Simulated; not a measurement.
## GeN (built on the sites of a database entry of GeP): following an unstable mode

Aim: this structure of GeN (built on the sites of a database entry of GeP) is to be tested for unstable modes, and one is followed downhill.

Method: DFT PBEsol, scalar-relativistic, plane waves, PAW.

Report form: the programs' logs are mostly left out.

The structure was built from a prototype and need not be the compound's stable phase.

## (1) The structure

Symmetry: F-43m, No. 216, cubic system. The conventional cell has a = 4.727 Å, b = 4.727 Å, c = 4.727 Å, α = 90.00°, β = 90.00°, γ = 90.00°. Nearest to Ge lie 4 N at 2.05 Å. Nearest to N lie 4 Ge at 2.05 Å. Farther neighbours and most contacts between anions are not listed.

## (2) Phonons on a q mesh

The cell comes from relaxations at this level that are not shown. Stability and thermal properties need the whole zone. Linear response on a 4×4×4 q mesh gives force constants as far as a supercell of that size would.

input.yaml

```yaml
crystal:
  lattice:
    - [0.0, 2.3633615589, 2.3633615589]
    - [2.3633615589, 0.0, 2.3633615589]
    - [2.3633615589, 2.3633615589, 0.0]
  atoms:
    - { symbol: Ge, position: [0.0, 0.0, 0.0] }
    - { symbol: "N", position: [0.75, 0.75, 0.75] }
kpoints:
  mp_grid: { grid: [16, 16, 16] }
hamiltonian:
  xc: pbesol
scf:
  occupations: { method: methfessel_paxton, width: 0.15 }
output:
  eigenvalues: true
phonons:
  method: dfpt
  qmesh: [4, 4, 4]
  temperatures: { t_max: 1000, t_step: 50 }
  qpath:
    path:
      - [[0.0, 0.0, 0.0], [-0.5, -0.5, 0.0], [-0.375, -0.375, 0.25]]
      - [[-0.375, 0.0, 0.375], [0.0, 0.0, 0.0], [0.0, 0.0, 0.5], [-0.5, -0.25, 0.25], [-0.5, -0.5, 0.0]]
    npoints: 10
```

On the command line:

```bash
dft run input.yaml --threads 4 --pin off --max-ram 7168MiB --backend cpu --events-out ev --progress --plain --runs-dir out
```

Wall time 5.2 min (4 threads of Arm Neoverse V1, shared host); peak memory 3.7 GiB; 20 min of CPU time.

This step gave:

| Property | Result |
| --- | --- |
| volume per atom | 13.20 Å³ |
| gap on the k-mesh | 0 eV |
| sum-rule residual before enforcement | 6.82e-6 eV/Å² |
| lowest frequency on the path | -389.8 cm⁻¹ |
| point group | -43m |
| highest frequency on the path or at a solved wavevector | 367.3 cm⁻¹ |
| highest optical mode at the zone centre (no LO-TO term) | 339.8 cm⁻¹ |
| lowest optical zone-centre mode | 339.8 cm⁻¹ |
| lowest mode on the q mesh (acoustic modes at Γ apart) | -388.4 cm⁻¹ |

Frequencies (cm⁻¹) solved at each irreducible wavevector; negative means imaginary. Frequencies by wavevector, by row:

| q in reciprocal lattice units | star | mode 1 | mode 2 | mode 3 | mode 4 | mode 5 | mode 6 |
| --- | --- | --- | --- | --- | --- | --- | --- |
| 0 0 0 | 1 | 0 | 0 | 0 | 339.8 | 339.8 | 339.8 |
| 0 0 0.25 | 8 | -231 | 36.1 | 36.1 | 209.7 | 363 | 363 |
| 0 0 -0.5 | 4 | -388.4 | 53.3 | 53.3 | 205 | 352.7 | 352.7 |
| 0 0.25 0.25 | 6 | -135 | -80.8 | -80.8 | 146.8 | 321.3 | 321.3 |
| 0 0.25 -0.5 | 24 | -323.2 | -155.9 | -54.4 | 199.4 | 259 | 292.2 |
| 0 0.25 -0.25 | 12 | -345.6 | -187.3 | -62 | 203.4 | 235.4 | 343.7 |
| 0 -0.5 -0.5 | 3 | -131 | 110.4 | 110.4 | 178 | 285.4 | 285.4 |
| 0.25 -0.5 -0.25 | 6 | -381.1 | -196.8 | -123.5 | 227.4 | 228.7 | 235.8 |

Interpolated from a 4×4×4 q mesh. Phonon branches along the path, in cm⁻¹:

| point | branch 1 | branch 2 | branch 3 | branch 4 | branch 5 | branch 6 |
| --- | --- | --- | --- | --- | --- | --- |
| Γ | 0 | 0 | 0 | 340 | 340 | 340 |
| halfway | -135 | -81 | -81 | 147 | 321 | 321 |
| X | -131 | 110 | 110 | 178 | 285 | 285 |
| halfway | -225 | -67 | 87 | 202 | 261 | 279 |
| U | -350 | -170 | -43 | 220 | 228 | 279 |
| jump to K | -350 | -170 | -43 | 220 | 228 | 279 |
| halfway | -236 | -141 | -32 | 197 | 280 | 367 |
| Γ | 0 | 0 | 0 | 340 | 340 | 340 |
| halfway | -231 | 36 | 36 | 210 | 363 | 363 |
| L | -388 | 53 | 53 | 205 | 353 | 353 |
| halfway | -374 | -171 | -85 | 209 | 252 | 302 |
| W | -381 | -197 | -124 | 227 | 229 | 236 |
| halfway | -279 | -123 | 32 | 212 | 252 | 261 |
| X | -131 | 110 | 110 | 178 | 285 | 285 |

Symmetry leaves 8 wavevectors to solve. The lowest mode among them, the acoustic zeros apart, lies at q = (0, 0, -0.5) and is imaginary, 388.4i cm⁻¹, so the energy falls along it.

## (3) The mode frozen in, largest atomic shift 0 Å

The mode followed lies at q = (0.25, -0.5, -0.25) with frequency 381.1i cm⁻¹, one of the unstable modes though not the softest. At small amplitude the distorted cell has space group no. 121 by a symmetry search on the positions. The undistorted cell that holds it gives the zero of energy on the same k mesh.

System of this step: GeN (built on the sites of a database entry of GeP). Symmetry: F-43m, No. 216, cubic system. Conventional cell: a = 4.727 Å, b = 4.727 Å, c = 4.727 Å, α = 90.00°, β = 90.00°, γ = 90.00°. Ge has 4 N at 2.05 Å nearest. Nearest to N lie 4 Ge at 2.05 Å. Farther neighbours and most contacts between anions are not listed.

input.yaml

```yaml
crystal:
  lattice:
    - [0.0, 0.0, -4.7267231179]
    - [4.7267231179, 0.0, 0.0]
    - [2.3633615589, -4.7267231179, -2.3633615589]
  atoms:
    - { symbol: Ge, position: [0.5, 0.5, 0.0] }
    - { symbol: Ge, position: [0.0, 0.0, 0.0] }
    - { symbol: Ge, position: [0.25, 0.75, 0.5] }
    - { symbol: Ge, position: [0.75, 0.25, 0.5] }
    - { symbol: "N", position: [0.375, 0.375, 0.75] }
    - { symbol: "N", position: [0.875, 0.875, 0.75] }
    - { symbol: "N", position: [0.125, 0.625, 0.25] }
    - { symbol: "N", position: [0.625, 0.125, 0.25] }
kpoints:
  mp_grid: { grid: [8, 8, 8] }
hamiltonian:
  xc: pbesol
scf:
  occupations: { method: methfessel_paxton, width: 0.15 }
output:
  forces: true
  stress: true
  eigenvalues: true
```

The job ended after 7.4 s (4 threads; peak memory 0.5 GiB; 29 s of CPU time).

This step gave:

| Item | Value |
| --- | --- |
| pressure | -0.1937 GPa |
| energy from the undistorted cell | 0 meV/atom |

The run ends at a pressure of -0.19 GPa.

## (4) The mode frozen in, largest atomic shift 0.22 Å

The atoms are moved along the unstable eigenvector, the largest shift by 0.22 Å, with the cell fixed.

input.yaml, the sections that differ from step 3:

```yaml
crystal:
  lattice:
    - [0.0, 0.0, -4.7267231179]
    - [4.7267231179, 0.0, 0.0]
    - [2.3633615589, -4.7267231179, -2.3633615589]
  atoms:
    - { symbol: Ge, position: [0.5, 0.5, 0.0] }
    - { symbol: Ge, position: [0.0, 0.0, 0.0] }
    - { symbol: Ge, position: [0.25, 0.75, 0.5] }
    - { symbol: Ge, position: [0.75, 0.25, 0.5] }
    - { symbol: "N", position: [0.4079114881, 0.3420885119, 0.75] }
    - { symbol: "N", position: [0.8420885119, 0.9079114881, 0.75] }
    - { symbol: "N", position: [0.0920885119, 0.5920885119, 0.25] }
    - { symbol: "N", position: [0.6579114881, 0.1579114881, 0.25] }
# kpoints, hamiltonian, scf, output: as in step 3
```

The job ended after 7.7 s (4 threads; peak memory 0.5 GiB).

This step gave:

- pressure: 1.463 GPa
- energy from the undistorted cell: -26.84 meV/atom

The energy, extrapolated to zero smearing, is -26.84 meV/atom against the undistorted cell.

The run ends at a pressure of 1.46 GPa, with forces up to 1.2 eV/Å.

## (5) Energy along the mode, all amplitudes (two of the runs are shown above)

An imaginary frequency means negative curvature, so the energy should fall and then rise again as anharmonic terms take over.

This step gave:

- depth at the lowest point sampled: 26.84 meV/atom
- largest atomic shift at that point: 0.22 Å

Table of energy from the parent by largest atomic shift:

| largest atomic shift (Å) | energy from the parent (meV/atom) |
| --- | --- |
| 0.000 | 0 |
| 0.040 | -2.82 |
| 0.080 | -10.4 |
| 0.140 | -23.7 |
| 0.220 | -26.8 |
| 0.320 | 27.7 |

Displacement at unit largest shift by atom:

| atom | x (Å) | y (Å) | z (Å) | size |
| --- | --- | --- | --- | --- |
| Ge1 | 0.000 | 0.000 | 0.000 | 0.000 |
| Ge2 | 0.000 | 0.000 | 0.000 | 0.000 |
| Ge3 | 0.000 | 0.000 | 0.000 | 0.000 |
| Ge4 | 0.000 | 0.000 | 0.000 | 0.000 |
| N5 | -0.707 | 0.000 | -0.707 | 1.000 |
| N6 | 0.707 | 0.000 | 0.707 | 1.000 |
| N7 | -0.707 | 0.000 | 0.707 | 1.000 |
| N8 | 0.707 | 0.000 | -0.707 | 1.000 |

The lowest of the steps tried is at 0.22 Å, 26.8 meV/atom below the parent; the bottom of the well need not coincide with a step.

## (6) Relaxation from the frozen mode

Starting from the lowest point found, all atoms and the cell are let go, so that strain and other modes of the same symmetry can join in.

input.yaml: that of step 4 with these lines changed.

```diff
@@ -24 +24,6 @@
   eigenvalues: true
+relax:
+  adjacent_minimum: "off"
+  f_tol: 0.002
+  max_steps: 120
+  cell: { stress_tol: 0.03 }
```

It took 3.3 min on 4 threads; peak memory 0.6 GiB.

The steps of the relaxation (22 of 23):

| step | energy less that of the first step (eV) | largest force component (eV/Å) | pressure (GPa) | volume (Å³) |
| --- | --- | --- | --- | --- |
| 1 | 0.0000 | 1.1442 | 1.46 | 105.60 |
| 2 | -0.3096 | 0.6734 | -0.29 | 106.21 |
| 3 | -0.4786 | 0.1089 | -0.40 | 105.31 |
| 4 | -0.4990 | 0.0256 | 0.33 | 104.16 |
| 5 | -0.5036 | 0.0331 | 0.19 | 103.95 |
| 6 | -0.5013 | 0.0923 | -0.23 | 104.20 |
| 7 | -0.5043 | 0.0072 | 0.02 | 104.01 |
| 8 | -0.5050 | 0.0073 | 0.00 | 103.88 |
| 9 | -0.5051 | 0.0041 | -0.07 | 103.87 |
| 10 | -0.5052 | 0.0005 | 0.00 | 103.82 |
| 11* | -0.5378 | 0.0006 | 0.42 | 103.82 |
| 13 | -0.5567 | 0.0057 | 0.06 | 102.63 |
| 14 | -0.5565 | 0.0024 | 0.01 | 102.71 |
| 15 | -0.5565 | 0.0006 | -0.01 | 102.72 |
| 16* | -0.5581 | 0.0007 | 0.02 | 102.72 |
| 17 | -0.5608 | 0.0042 | -0.02 | 102.11 |
| 18 | -0.5574 | 0.0925 | -0.08 | 102.49 |
| 19 | -0.5607 | 0.0010 | 0.00 | 102.19 |
| 20 | -0.5604 | 0.0003 | 0.00 | 102.30 |
| 21* | -0.5595 | 0.0003 | -0.01 | 102.30 |
| 22 | -0.5600 | 0.0002 | 0.00 | 102.16 |
| 23* | -0.5597 | 0.0002 | 0.00 | 102.16 |

Relaxation steps marked * repeat the geometry before them on a plane-wave basis chosen anew for their cell, so energy and pressure can jump there. Other such steps can lie between the rows shown. Relaxation steps 6, 18 were tried and not accepted.

The run keeps the 8 symmetry operations that it works with, so distortions that break them were not tested.

| cell as run | before | after | change |
| --- | --- | --- | --- |
| a (Å) | 4.727 | 5.195 | +9.9 % |
| b (Å) | 4.727 | 5.195 | +9.9 % |
| c (Å) | 5.789 | 5.275 | -8.9 % |
| α (°) | 65.91 | 60.50 | -8.2 % |
| β (°) | 65.91 | 60.50 | -8.2 % |
| volume (Å³/atom) | 13.20 | 12.77 | -3.3 % |

The atoms that moved most (Å, as changes of fractional coordinates times the final cell):

| atom | dx | dy | dz | length |
| --- | --- | --- | --- | --- |
| N5 | -0.028 | -0.116 | -0.028 | 0.123 |
| N7 | -0.028 | 0.116 | 0.028 | 0.123 |
| N8 | 0.028 | 0.116 | -0.028 | 0.123 |
| N6 | 0.028 | -0.116 | 0.028 | 0.123 |

The relaxed structure:

```xyz
8
Lattice="0.0000 0.0000 -5.1949 5.1949 0.0000 0.0000 2.5974 -3.7857 -2.5974" Properties=species:S:1:pos:R:3 pbc="T T T"
Ge    2.5974    0.0000   -2.5974
Ge    0.0000    0.0000    0.0000
Ge    5.1949   -1.8928   -2.5974
Ge    2.5974   -1.8928   -5.1949
N     3.6967   -2.9550   -4.0956
N     6.6930   -2.9550   -6.2942
N     3.6967   -0.8307   -1.0993
N     1.4981   -0.8307   -4.0956
```

This step gave:

| Quantity | Value |
| --- | --- |
| pressure | -0.002149 GPa |
| volume per atom | 12.77 Å³ |

The distorted start has space group I-42m; the relaxation ends in I-42m.

## (7) The new phase in its own primitive cell

The relaxed structure is symmetrised, reduced to its primitive cell and relaxed tightly, as its phonons need.

input.yaml

```yaml
crystal:
  lattice:
    - [-2.5974322313, 2.5974322313, 3.7856990267]
    - [2.5974322313, -2.5974322313, 3.7856990267]
    - [2.5974322313, 2.5974322313, -3.7856990267]
  atoms:
    - { symbol: Ge, position: [0.25, 0.75, 0.5] }
    - { symbol: Ge, position: [0.75, 0.25, 0.5] }
    - { symbol: Ge, position: [0.5, 0.5, 0.0] }
    - { symbol: Ge, position: [0.0, 0.0, 0.0] }
    - { symbol: "N", position: [0.9286705359, 0.9286705359, 0.5767744369] }
    - { symbol: "N", position: [0.351896099, 0.351896099, 0.4232255631] }
    - { symbol: "N", position: [0.0713294641, 0.648103901, 0.0] }
    - { symbol: "N", position: [0.648103901, 0.0713294641, 0.0] }
kpoints:
  mp_grid: { grid: [8, 8, 8] }
hamiltonian:
  xc: pbesol
scf:
  occupations: { method: methfessel_paxton, width: 0.15 }
output:
  forces: true
  stress: true
  eigenvalues: true
relax:
  adjacent_minimum: "off"
  f_tol: 0.001
  max_steps: 60
  cell: { stress_tol: 0.01 }
```

Wall time 32 s (4 threads); peak memory 0.55 GiB; 2.1 min of CPU time.

Little changed from the start: no atom moved by 0.005 Å and no cell edge by 0.1 %.

This step gave:

```
pressure : -0.002420 GPa
```

The largest force component left is 0.081 meV/Å and the pressure is -0.002 GPa, within the tolerances set. The cell now holds 12.77 Å³/atom.

## (8) Modes of the new phase, k-mesh 8×8×8

A relaxed structure may still be a saddle point, so its zone-centre modes are computed. No field response is asked, since the mesh shows no gap.

input.yaml

```yaml
crystal:
  lattice:
    - [-2.5982660726, 2.5982660726, 3.7820015854]
    - [2.5982660726, -2.5982660726, 3.7820015854]
    - [2.5982660726, 2.5982660726, -3.7820015854]
  atoms:
    - { symbol: Ge, position: [0.25, 0.75, 0.5] }
    - { symbol: Ge, position: [0.75, 0.25, 0.5] }
    - { symbol: Ge, position: [0.5, 0.5, 0.0] }
    - { symbol: Ge, position: [0.0, 0.0, 0.0] }
    - { symbol: "N", position: [0.9287407072, 0.9287407072, 0.576806435] }
    - { symbol: "N", position: [0.3519342723, 0.3519342723, 0.423193565] }
    - { symbol: "N", position: [0.0712592928, 0.6480657277, 0.0] }
    - { symbol: "N", position: [0.6480657277, 0.0712592928, 0.0] }
kpoints:
  mp_grid: { grid: [8, 8, 8] }
hamiltonian:
  xc: pbesol
scf:
  occupations: { method: methfessel_paxton, width: 0.15 }
output:
  eigenvalues: true
phonons:
  method: dfpt
```

The job ended after 7.4 min (4 threads; peak memory 3.9 GiB; 28 min of CPU time).

This step gave:

```
sum-rule residual before enforcement                    : 5.26e-5 eV/Å²
point group                                             : -42m
highest optical mode at the zone centre (no LO-TO term) : 637.5 cm⁻¹
lowest optical zone-centre mode                         : -448.6 cm⁻¹
```

Patterns of degenerate modes are one choice out of their space. The modes at Γ (shares of kinetic energy by element, %) (negative means imaginary):

| mode | frequency (cm⁻¹) | symmetry | Ge % | N % |
| --- | --- | --- | --- | --- |
| 1 | -448.6 | A2 | 0 | 100 |
| 2 | -144.0 | E | 24 | 76 |
| 3 | -144.0 | E | 24 | 76 |
| 4 | -108.8 | B1 | 70 | 30 |
| 5 | 0.0 | acoustic | 84 | 16 |
| 6 | 0.0 | acoustic | 84 | 16 |
| 7 | 0.0 | acoustic | 84 | 16 |
| 8 | 120.1 | B2 | 96 | 4 |
| 9 | 138.4 | E | 74 | 26 |
| 10 | 138.4 | E | 74 | 26 |
| 11 | 183.0 | E | 95 | 5 |
| 12 | 183.0 | E | 95 | 5 |
| 13 | 219.4 | B2 | 87 | 13 |
| 14 | 248.3 | E | 96 | 4 |
| 15 | 248.3 | E | 96 | 4 |
| 16 | 321.1 | B2 | 24 | 76 |
| 17 | 336.4 | A1 | 0 | 100 |
| 18 | 339.1 | B1 | 30 | 70 |
| 19 | 377.8 | E | 16 | 84 |
| 20 | 377.8 | E | 16 | 84 |
| 21 | 599.1 | E | 12 | 88 |
| 22 | 599.1 | E | 12 | 88 |
| 23 | 601.9 | B2 | 10 | 90 |
| 24 | 637.5 | A1 | 0 | 100 |

Displacements in mode 1 (-448.6 cm⁻¹), the largest set to 1:
```
Ge1  0.00  0.00  0.00
Ge2  0.00  0.00  0.00
Ge3  0.00  0.00  0.00
Ge4  0.00  0.00  0.00
N5   1.00 -1.00  0.00
N6  -1.00  1.00  0.00
N7  -1.00 -1.00  0.00
N8   1.00  1.00  0.00
```

Displacements in mode 19 (377.8 cm⁻¹), the largest set to 1:
```
Ge1  0.00 -0.19  0.00
Ge2 -0.05 -0.18  0.00
Ge3  0.00  0.03  0.00
Ge4 -0.05 -0.36  0.00
N5  -0.55  0.82  0.23
N6  -0.55  0.82 -0.23
N7   0.80  1.00  0.18
N8   0.80  1.00 -0.18
```

Before it was imposed, the acoustic sum rule was missed by 5.3e-5 eV/Å². Small misses are needed for a sound result but don't prove that mesh and cutoff are converged. The lowest optical mode is imaginary, 448.6i cm⁻¹, so the energy falls along it.

## (9) The phases reached

The phases reached along the modes that were followed are set side by side.

Energies are those of the first relaxation, on the mesh of the frozen mode; space group, volume and gap are those of the last relaxation. Phases, by row:

| mode frozen in | space group | energy from parent (meV/atom) | volume (Å³/atom) | gap on mesh (eV) | lowest zone-centre optical mode (cm⁻¹) | largest shift (Å) |
| --- | --- | --- | --- | --- | --- | --- |
| parent | F-43m | 0 | 13.2 | 0 | – | – |
| q = (0.25, -0.5, -0.25), 381i cm⁻¹ | I-42m | -96.84 | 12.77 | 0 | -448.6 | 0.305 |

## (10) Outcome

| Item | Value |
| --- | --- |
| unstable mode of the parent | q = (0.25, -0.5, -0.25), 381i cm⁻¹ |
| depth at the lowest point sampled | 26.8 meV/atom |
| largest atomic shift at that point | 0.22 Å |
| space group reached (within 0.01 Å) | I-42m |
| energy gained over the parent (first relaxation, on the mesh of the frozen mode) | 96.8 meV/atom |
| volume per atom, phase reached | 12.8 Å³ |
| lowest optical zone-centre mode, phase reached | -449 cm⁻¹ |
| highest optical mode at the zone centre (no LO-TO term), phase reached | 637 cm⁻¹ |

In words: Along this mode the structure falls into I-42m, 96.8 meV/atom below the parent. At the parent's cell the well is 26.84 meV/atom deep on the steps tried, with its lowest point at a shift of 0.22 Å. Relaxing atoms and cell changes the gain by +70.01 meV/atom against the lowest step (energies at zero smearing). Most of the total comes from this relaxation. The new phase still has an imaginary mode at the zone centre of its cell, so it is a saddle point on the way to a lower structure. Each path keeps the symmetry of its pattern, so a lower phase may lie along a pattern not tried. Where the functional closes the gap at Γ, the partly filled states at that one point of a Γ-centred mesh soften the zone-centre modes by up to a few per cent. With no gap, or one that is small against the smearing, the frequencies hang on the k mesh and the smearing, most of all near Kohn anomalies. The phonon runs are without spin polarisation, although the cell has an odd electron count. A phonon run warned that its eigensolver left some bands unconverged in a pass. The starting cell was built on a prototype and not taken from a measurement, so the phase need not exist.

[Logs are printed without paths, hosts, clocks, repeated set-up lines and the standing remarks that a program may print on its own settings, such as how far it seeks lower states.]

[Hosts, paths, dates, database ids (printed as entryN), source tags and the programs' standing remarks are cut or masked in the printed files.]
